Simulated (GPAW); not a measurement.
# NaMgF3 (Pm-3m): the F K absorption edge, part 2 of 3

What does one-electron theory with a core hole give for the F K edge of NaMgF3 (Pm-3m)?

GPAW 26.7.0; X-ray absorption from dipole matrix elements to empty bands, plane-wave PAW LDA.

So far. Step 2 (Ground state of the crystal): The mesh shows a gap of 5.62 eV, so the hole is first treated in a charged cell, without the excited electron. Step 3 (Spectrum without a core hole, F atom 3): Main maxima below 24 eV (height): 3.8 eV (0.84), 10.5 eV (2.40) and 18.6 eV (1.03). A K edge sees empty p states on the absorber.

### Step 5. Spectrum with FCH, F atom 3

The holes are 5.6 Å apart. In GPAW the data set carries the hole's charge, so charge=0 means a charged cell and charge=-1 a neutral one. The excited electron is left out and a uniform background balances the charge. After the field has converged, empty bands are computed with the density fixed and the dipole matrix elements are summed.

xas.py

```python
import numpy as np
from ase import Atoms
from ase.parallel import parprint, paropen
from gpaw import GPAW, PW, FermiDirac, Mixer, MixerDif, setup_paths
from gpaw.test import gen
setup_paths.insert(0, '.')
gen('F', name='fch1s', xcname='LDA', corehole=(1, 0, 1), write_xml=True)
from gpaw.mpi import world
world.barrier()

atoms = Atoms('Mg2Na2F6',
    cell=[[3.950839, 0, 3.950839],
     [0, 3.950839, 3.950839],
     [-3.950839, 0, 3.950839]],
    scaled_positions=[[0.25, 0.5, 0.75],
     [0.75, 0.5, 0.25],
     [0, 0, 0],
     [0.5, 0, 0.5],
     [0, 0.5, 0],
     [0.5, 0.5, 0.5],
     [0.5, 0, 0],
     [0, 0, 0.5],
     [0, 0.5, 0.5],
     [0.5, 0.5, 0]],
    pbc=True)
atoms.calc = calc = GPAW(legacy_gpaw=True, mode=PW(500, force_complex_dtype=True), xc='LDA', setups={4: 'fch1s'},
    kpts={'size': (5, 5, 5), 'gamma': True}, occupations=FermiDirac(0.02),
    charge=0, mixer=Mixer(0.1, 5, 50), maxiter=150,
    convergence={'density': 0.0001, 'eigenstates': 1e-6}, txt='scf.txt')
energy = atoms.get_potential_energy() + calc.get_reference_energy()
ef = calc.get_fermi_level()
out = dict(energy=energy, fermi=ef, forces=atoms.get_forces().tolist())
parprint(f'all-electron energy {energy:.4f} eV, Fermi level {ef:.4f} eV')
ev = np.array([[calc.get_eigenvalues(k, s) for k in range(len(calc.get_ibz_k_points()))] for s in range(calc.get_number_of_spins())])
out['homo'], out['lumo'], out['counts'] = ev[ev < ef].max(), ev[ev > ef].min(), sorted(set((ev < ef).sum((0, 2)).tolist()))
out['filled'] = (ev[:, 0] < ef).sum(1).tolist()

from ase.units import Ha
from gpaw.xas import dipole_matrix_elements
nb = int(calc.get_number_of_electrons() / 2) + 76
top, nb = nb, nb + 8 + nb // 12
nscf = calc.fixed_density(kpts={'size': (6, 6, 6), 'gamma': True}, nbands=nb,
    convergence={'bands': top, 'eigenstates': 5e-3}, maxiter=60, txt='nscf.txt')
cell = atoms.cell.array
ops = [cell.T @ U.T @ np.linalg.inv(cell.T) for U in nscf.wfs.kd.symmetry.op_scc]
filled = [38]  # bands filled in the ground state, by spin
E = np.arange(-6, 34, 0.1)
fwhm = np.interp(E, [4, 25], [0.9, 3.5])
Y, X, zero, highest = 0, 0, 1e9, 1e9
for spin in range(nscf.get_number_of_spins()):
    wfs = nscf.wfs
    mine = wfs.bd.get_slice()  # this rank's bands
    A = dipole_matrix_elements(wfs.setups[4])
    eps = np.zeros((wfs.kd.nibzkpts, nb))
    d = np.zeros((3, A.shape[1], wfs.kd.nibzkpts, nb), complex)
    for kpt in wfs.kpt_u:
        if kpt.s == spin and 4 in kpt.P_ani:
            eps[kpt.k, mine] = kpt.eps_n * Ha
            d[:, :, kpt.k, mine] = (kpt.weight * wfs.nspins / 2) ** 0.5 * np.inner(A, kpt.P_ani[4])
    world.sum(eps)
    world.sum(d)
    T = np.einsum('amkn,bmkn->abkn', d, d.conj()).real
    T = sum(np.einsum('ai,ijkn,bj->abkn', R, T, R) for R in ops) / len(ops)
    empty = np.ones_like(eps, bool) & (np.arange(nb) >= filled[spin])
    zero, highest = min(zero, eps[empty].min()), min(highest, eps[:, top - 1].min())
    lines = [(eps, T, empty)] if spin == 0 else lines + [(eps, T, empty)]
for eps, T, empty in lines:
    f = np.einsum('aakn->akn', T).reshape(3, -1)
    x = eps.ravel() - zero
    w = np.interp(x, E, fwhm) / 2.35482
    g = np.exp(-0.5 * ((E[:, None] - x) / w) ** 2) / (w * (2 * np.pi) ** 0.5)
    Y = Y + (f * empty.ravel()) @ g.T
    X = X + (f * ~empty.ravel()) @ g.T
out.update(E=E.round(2).tolist(), xas=Y.tolist(), xes=X.tolist(), zero=zero, valid=highest - zero, nk=len(eps), nb=nb)
for i in range(0, len(E), 10):
    parprint(f'{E[i]:7.2f}', *(f'{v:10.3e}' for v in Y[:, i]))
import json
with paropen('out.json', 'w') as f:
    json.dump(out, f)
```

Command:

```
OMP_NUM_THREADS=1 mpirun -n 4 gpaw python xas.py
```

Numbers of over 12 decimals in the logs are rounded to 6 here.

Output:

```text
Input parameters:
  convergence: {density: 0.0001,
                eigenstates: 1e-06}
  kpts: {gamma: True,
         size: (5, 5, 5)}
  maxiter: 150
  mixer: {backend: pulay,
          beta: 0.1,
          method: separate,
          nmaxold: 5,
          weight: 50}
  mode: {ecut: 500.0,
         force_complex_dtype: True,
         name: pw}
  occupations: {fixmagmom: False,
                name: fermi-dirac,
                width: 0.02}
  setups: {4: fch1s}

Initialize ...

[... PAW data sets ...]

Reference energy: -35142.308982  # eV

Spin-paired calculation

[... convergence settings ...]
Symmetries present (total): 8
  [... symmetry matrices ...]

125 k-points: 5 x 5 x 5 Monkhorst-Pack grid
27 k-points in the irreducible part of the Brillouin zone
       k-points in crystal coordinates                weights
   0:     0.00000000    0.00000000    0.00000000          1/125
   1:     0.20000000    0.00000000   -0.20000000          2/125
   2:     0.20000000    0.00000000    0.00000000          4/125
   3:     0.20000000    0.00000000    0.20000000          2/125
   4:     0.20000000    0.20000000    0.00000000          4/125
   5:     0.20000000    0.20000000    0.20000000          4/125
   6:     0.20000000    0.40000000    0.20000000          2/125
   7:     0.40000000   -0.40000000   -0.20000000          8/125
   8:     0.40000000   -0.40000000    0.20000000          4/125
   9:     0.40000000   -0.40000000    0.40000000          4/125
          ...
  26:     0.40000000    0.40000000    0.40000000          4/125

Wave functions: Plane wave expansion
  Cutoff energy: 500.000 eV
  Number of coefficients (min, max): 3115, 3150
  Pulay-stress correction: 0.000000 eV/Ang^3 (de/decut=0.000000)
  Using FFTW library
  Wavefunction extrapolation:
    Improved wavefunction reuse through dual PAW basis

Occupation numbers: Fermi-Dirac:
  width: 0.0200  # eV

Eigensolver
   Davidson(niter=2)

Densities:
  Coarse grid: 30*30*30 grid
  Fine grid: 60*60*60 grid
  Total Charge: 1.000000

Density mixing:
  Method: separate
  Backend: pulay
  Linear mixing parameter: 0.1
  old densities: 5
  Width of damping distribution: 1.1
  Damping of long wavelength oscillations: 50

[... Hamiltonian set-up ...]
Number of atoms: 10
Number of atomic orbitals: 54
Number of bands in calculation: 50
Number of valence electrons: 76
Bands to converge: occupied

... initialized

Initializing position-dependent things.

Density initialized from atomic densities
Creating initial wave functions:
  50 bands from LCAO basis set

         Mg   F    Mg

         F         F
            Na

              F
       F         F

            Na

Atomic positions and initial magnetic moments

Positions:
   0 Mg    -1.975420    1.975420    5.926259    ( 0.0000,  0.0000,  0.0000)
   1 Mg     1.975420    1.975420    5.926259    ( 0.0000,  0.0000,  0.0000)
   2 Na     0.000000    0.000000    0.000000    ( 0.0000,  0.0000,  0.0000)
   3 Na     0.000000    0.000000    3.950839    ( 0.0000,  0.0000,  0.0000)
   4 F      0.000000    1.975420    1.975420    ( 0.0000,  0.0000,  0.0000)
   5 F      0.000000    1.975420    5.926259    ( 0.0000,  0.0000,  0.0000)
   6 F      1.975420    0.000000    1.975420    ( 0.0000,  0.0000,  0.0000)
   7 F     -1.975420    0.000000    1.975420    ( 0.0000,  0.0000,  0.0000)
   8 F     -1.975420    1.975420    3.950839    ( 0.0000,  0.0000,  0.0000)
   9 F      1.975420    1.975420    3.950839    ( 0.0000,  0.0000,  0.0000)

Unit cell:
           periodic     x           y           z      points  spacing
  1. axis:    yes    3.950839    0.000000    3.950839    30     0.1521
  2. axis:    yes    0.000000    3.950839    3.950839    30     0.1317
  3. axis:    yes   -3.950839    0.000000    3.950839    30     0.1521

  Lengths:   5.587330   5.587330   5.587330
  Angles:   60.000000  90.000000  60.000000

Effective grid spacing dv^(1/3) = 0.1659

iter:   1   -73.328192
iter:   2   -71.937849   -1.16  -1.28
iter:   3   -70.011918   -1.03  -1.35
iter:   4   -69.907677   -1.65  -1.54
iter:   5   -69.843049   -1.83  -1.84
iter:   6   -69.807542   -2.50  -2.26
iter:   7   -69.804879   -3.78  -2.78
iter:   8   -69.803325c  -3.23  -2.78
iter:   9   -69.800080c  -3.49  -2.86
iter:  10   -69.799881c  -5.26  -3.36
iter:  11   -69.799878c  -5.69  -3.85
iter:  12   -69.799864c  -6.01c -4.12c

Converged after 12 iterations.

Dipole moment: (-0.000000, -0.000000, -0.000000) |e|*Ang

Energy contributions relative to reference atoms: (reference = -35142.308982)

Kinetic:        +39.338401
Potential:      -56.465566
External:        +0.000000
XC:             -53.808880
Entropy (-ST):   -0.000000
Local:           +1.136182
SIC:             +0.000000
--------------------------
Free energy:    -69.799864
Extrapolated:   -69.799864

Showing only first 2 kpts
 Kpt  Band  Eigenvalues  Occupancy
  0    36     -0.63883    2.00000
  0    37     -0.63881    2.00000
  0    38      4.28069    0.00000
  0    39      9.03317    0.00000

  1    36     -0.81701    2.00000
  1    37     -0.81699    2.00000
  1    38      4.92841    0.00000
[...]
Fermi level: 0.81029

Gap: 4.919 eV
Transition (v -> c):
  (s=0, k=0, n=37, [0.00, 0.00, 0.00]) -> (s=0, k=0, n=38, [0.00, 0.00, 0.00])
No difference between direct/indirect transitions

Forces in eV/Ang:
  0 Mg    3.26428   -0.00000    0.00000
  1 Mg   -3.26428   -0.00000    0.00000
  2 Na   -0.00000    0.00000    0.00000
  3 Na    0.00000    0.00000   -0.00000
  4 F     0.00000    0.00000    0.00000
  5 F     0.00000    0.00000    0.00000
  6 F    -0.00000   -0.00000    0.00000
  7 F     0.00000    0.00000    0.00000
  8 F    -0.00000   -0.00000    0.00000
  9 F    -0.00000    0.00000    0.00000
Scalar-relativistic atomic LDA calculation for F (Fluorine, Z=9)
Core hole in 1s state (1s occupation: 1.0)
300 radial gridpoints.
|------------------------------------------------|
|------------------------------------------------|
[... the atom generator's iteration count ...]

Energy contributions:
-------------------------
Kinetic:      +73.074518
XC:            -7.529720
Potential:   -138.883139
-------------------------
Total:        -73.338341

state      eigenvalue         ekin         rmax
-----------------------------------------------
1s^1.0 :   -27.508849    38.870947        0.112
2s^2.0 :    -1.877741     5.094802        0.712
2p^5.0 :    -1.212468     4.802793        0.605
-----------------------------------------------
(units: Bohr and Hartree)

Generating PAW setup
Kinetic energy of the core from tauc = 38.910803
Cutoffs:
rc(s)=1.200
rc(p)=1.200
rc(d)=1.200
rc(vbar)=1.080
rc(comp)=1.200
rc(nct)=1.200

Kinetic energy of the core states: 38.870947
Charge: 1.0
Core electrons: 1.0
Valence electrons: 7.0
Pseudo-core charge: 0.000102
Shape function alpha=6.944
Pseudo-electron charge 5.398325
state    eigenvalue         norm
--------------------------------
2s(2) :    -1.877741     1.039630
*s    :    -0.877741
2p(5) :    -1.212468     0.663793
*p    :    -0.212468
*d    :     0.000000
--------------------------------

Diagonalizing with gridspacing h=0.050

state   all-electron     PAW
-------------------------------
2s:      -1.877741    -1.879888
2p:      -1.212468    -1.215269
*d:                   -0.058611
*f:                   -0.013370
-------------------------------
all-electron energy -35212.1088 eV, Fermi level 0.8103 eV
[...]
31.00  1.648e-05  6.171e-05  6.171e-05
  32.00  1.579e-05  6.387e-05  6.387e-05
  33.00  1.627e-05  6.129e-05  6.129e-05
```

The job ended after 63 s (4 MPI ranks of Intel Xeon Platinum 8488C (Sapphire Rapids), shared host; peak memory 0.41 GiB).

The F K spectrum, F atom 3, full core hole (charged cell) (energy from the lowest empty level; intensity scaled to a mean of 1 over the first 20 eV):

| E (eV) | intensity |
| --- | --- |
| -2.0 | 0.00 |
| -1.0 | 0.00 |
| 0.0 | 0.01 |
| 1.0 | 0.09 |
| 2.0 | 0.24 |
| 3.0 | 0.73 |
| 4.0 | 1.48 |
| 5.0 | 1.71 |
| 6.0 | 1.64 |
| 7.0 | 2.14 |
| 8.0 | 2.31 |
| 9.0 | 1.54 |
| 10.0 | 1.36 |
| 11.0 | 0.97 |
| 12.0 | 0.48 |
| 13.0 | 0.31 |
| 14.0 | 0.30 |
| 15.0 | 0.44 |
| 16.0 | 0.72 |
| 17.0 | 0.97 |
| 18.0 | 1.08 |
| 19.0 | 1.03 |
| 20.0 | 0.87 |
| 21.0 | 0.74 |
| 22.0 | 0.71 |
| 23.0 | 0.76 |
| 24.0 | 0.83 |
| 25.0 | 0.87 |
| 26.0 | 0.87 |
| 27.0 | 0.88 |
| 28.0 | 0.95 |
| 29.0 | 1.10 |
| 30.0 | 1.28 |
| 31.0 | 1.41 |
| 32.0 | 1.44 |

Main maxima below 24 eV (height): 5.0 eV (1.71), 7.7 eV (2.38) and 18.2 eV (1.09). 

The hole costs E(hole) − E(ground) = 685.58 eV, and the lowest empty level of the hole cell on the spectrum's mesh lies at 4.28 eV, which puts the zero at 689.86 eV. One term is added: -9.89 eV, since the hole is spin-paired here and a spin-polarised one costs that much less in the free atom (computed apart). The photon energy is then 679.97 eV. The functional and the charged cell's background leave an error in such absolute values: in the free atom LDA prices this hole 4.7 eV below PBE (computed apart), and PBE is itself good to a few eV.

### Step 6. Excitation energy, F atom 3

With the excited electron kept in the cell the system stays neutral, and the energy difference is an excitation energy by itself. In a small cell that electron takes up a good share of the lowest empty band, or all of one, which shifts the value from the true onset.

Changed against the first core-hole run: core hole to XCH, with the smearing that suits a partly filled band.

scf.py

```python
import numpy as np
from ase import Atoms
from ase.parallel import parprint, paropen
from gpaw import GPAW, PW, FermiDirac, Mixer, MixerDif, setup_paths
from gpaw.test import gen
setup_paths.insert(0, '.')
gen('F', name='fch1s', xcname='LDA', corehole=(1, 0, 1), write_xml=True)
from gpaw.mpi import world
world.barrier()

atoms = Atoms('Mg2Na2F6',
    cell=[[3.950839, 0, 3.950839],
     [0, 3.950839, 3.950839],
     [-3.950839, 0, 3.950839]],
    scaled_positions=[[0.25, 0.5, 0.75],
     [0.75, 0.5, 0.25],
     [0, 0, 0],
     [0.5, 0, 0.5],
     [0, 0.5, 0],
     [0.5, 0.5, 0.5],
     [0.5, 0, 0],
     [0, 0, 0.5],
     [0, 0.5, 0.5],
     [0.5, 0.5, 0]],
    pbc=True)
atoms.calc = calc = GPAW(legacy_gpaw=True, mode=PW(500, force_complex_dtype=True), xc='LDA', setups={4: 'fch1s'},
    kpts={'size': (5, 5, 5), 'gamma': True}, occupations=FermiDirac(0.04),
    charge=-1, mixer=Mixer(0.1, 5, 50), maxiter=150,
    convergence={'density': 0.0001, 'eigenstates': 1e-6}, txt='scf.txt')
energy = atoms.get_potential_energy() + calc.get_reference_energy()
ef = calc.get_fermi_level()
out = dict(energy=energy, fermi=ef, forces=atoms.get_forces().tolist())
parprint(f'all-electron energy {energy:.4f} eV, Fermi level {ef:.4f} eV')
ev = np.array([[calc.get_eigenvalues(k, s) for k in range(len(calc.get_ibz_k_points()))] for s in range(calc.get_number_of_spins())])
out['homo'], out['lumo'], out['counts'] = ev[ev < ef].max(), ev[ev > ef].min(), sorted(set((ev < ef).sum((0, 2)).tolist()))
out['filled'] = (ev[:, 0] < ef).sum(1).tolist()
import json
with paropen('out.json', 'w') as f:
    json.dump(out, f)
```

Command:

```
OMP_NUM_THREADS=1 mpirun -n 4 gpaw python scf.py
```

Output:

```text
Input parameters:
  charge: -1
  convergence: {density: 0.0001,
                eigenstates: 1e-06}
  kpts: {gamma: True,
         size: (5, 5, 5)}
  maxiter: 150
  mixer: {backend: pulay,
          beta: 0.1,
          method: separate,
          nmaxold: 5,
          weight: 50}
  mode: {ecut: 500.0,
         force_complex_dtype: True,
         name: pw}
  occupations: {fixmagmom: False,
[...]
--------------------------------
2s(2) :    -1.877741     1.039630
*s    :    -0.877741
2p(5) :    -1.212468     0.663793
*p    :    -0.212468
*d    :     0.000000
--------------------------------

Diagonalizing with gridspacing h=0.050

state   all-electron     PAW
-------------------------------
2s:      -1.877741    -1.879888
2p:      -1.212468    -1.215269
*d:                   -0.058611
*f:                   -0.013370
-------------------------------
all-electron energy -35206.7127 eV, Fermi level 6.1307 eV
[key lines of the parts left out:]
Converged after 11 iterations.
Dipole moment: (-0.000000, -0.000000, -0.000000) |e|*Ang
Free energy:    -64.404743
Fermi level: 6.13067
```

Elapsed: 20 s, on 4 MPI ranks; peak memory 0.26 GiB; 77 s of CPU time.

The total-energy difference is 690.98 eV. With the free-atom term of -9.89 eV for this edge, the photon energy is 681.09 eV.

### Step 7. Cell without a hole, the energy reference

The cell changes for the next run, so it gets a reference energy of its own.

scf.py

```python
import numpy as np
from ase import Atoms
from ase.parallel import parprint, paropen
from gpaw import GPAW, PW, FermiDirac, Mixer, MixerDif, setup_paths
from gpaw.test import gen
setup_paths.insert(0, '.')
gen('F', name='nch1s', xcname='LDA', corehole=(1, 0, 0), write_xml=True)
from gpaw.mpi import world
world.barrier()

atoms = Atoms('MgNaF3',
    cell=[[3.950839, 0, 0],
     [0, 3.950839, 0],
     [0, 0, 3.950839]],
    scaled_positions=[[0.5, 0.5, 0.5],
     [0, 0, 0],
     [0, 0.5, 0.5],
     [0.5, 0, 0.5],
     [0.5, 0.5, 0]],
    pbc=True)
atoms.calc = calc = GPAW(legacy_gpaw=True, mode=PW(500, force_complex_dtype=True), xc='LDA', setups={2: 'nch1s'},
    kpts={'size': (5, 5, 5), 'gamma': True}, occupations=FermiDirac(0.02),
    charge=0, mixer=Mixer(0.1, 5, 50), maxiter=150,
    convergence={'density': 0.0001, 'eigenstates': 1e-6}, txt='scf.txt')
energy = atoms.get_potential_energy() + calc.get_reference_energy()
ef = calc.get_fermi_level()
out = dict(energy=energy, fermi=ef, forces=atoms.get_forces().tolist())
parprint(f'all-electron energy {energy:.4f} eV, Fermi level {ef:.4f} eV')
ev = np.array([[calc.get_eigenvalues(k, s) for k in range(len(calc.get_ibz_k_points()))] for s in range(calc.get_number_of_spins())])
out['homo'], out['lumo'], out['counts'] = ev[ev < ef].max(), ev[ev > ef].min(), sorted(set((ev < ef).sum((0, 2)).tolist()))
out['filled'] = (ev[:, 0] < ef).sum(1).tolist()
import json
with paropen('out.json', 'w') as f:
    json.dump(out, f)
```

Output:

```text
Input parameters:
  convergence: {density: 0.0001,
                eigenstates: 1e-06}
  kpts: {gamma: True,
         size: (5, 5, 5)}
  maxiter: 150
  mixer: {backend: pulay,
          beta: 0.1,
          method: separate,
          nmaxold: 5,
          weight: 50}
  mode: {ecut: 500.0,
         force_complex_dtype: True,
         name: pw}
  occupations: {fixmagmom: False,
                name: fermi-dirac,
[...]
--------------------------------
2s(2) :    -1.089490     1.062936
*s    :    -0.089490
2p(5) :    -0.415007     0.777410
*p    :     0.584993
*d    :     0.000000
--------------------------------

Diagonalizing with gridspacing h=0.050

state   all-electron     PAW
-------------------------------
2s:      -1.089490    -1.091166
2p:      -0.415007    -0.417133
*d:                    0.051257
*f:                    0.077758
-------------------------------
all-electron energy -17948.8422 eV, Fermi level 0.2983 eV
[key lines of the parts left out:]
Converged after 10 iterations.
Dipole moment: (-0.000000, -0.000000, -0.000000) |e|*Ang
Free energy:    -26.027257
Fermi level: 0.29830
```

Run time: 5.5 s. Hardware: 4 MPI ranks; peak memory 0.19 GiB.

(Part 2 of 3 ends here.)

[Banner, clock and machine lines of the logs are left out without a mark of their own.]

[Logs are printed without paths, hosts, clocks, repeated set-up lines and the standing remarks that a program may print on its own settings, such as how far it seeks lower states.]

[Hosts, paths, dates, database ids (printed as entryN), source tags and the programs' standing remarks are cut or masked in the printed files.]

[Lists of maxima count a maximum above −3 eV only where it reaches 4 % of the highest in the window and stands out from its surroundings by 2 % of it (1.5 % where it reaches 55 %); shoulders and weaker maxima are passed over, and of the rest the first, up to two pre-edge ones and the few strongest are named.]
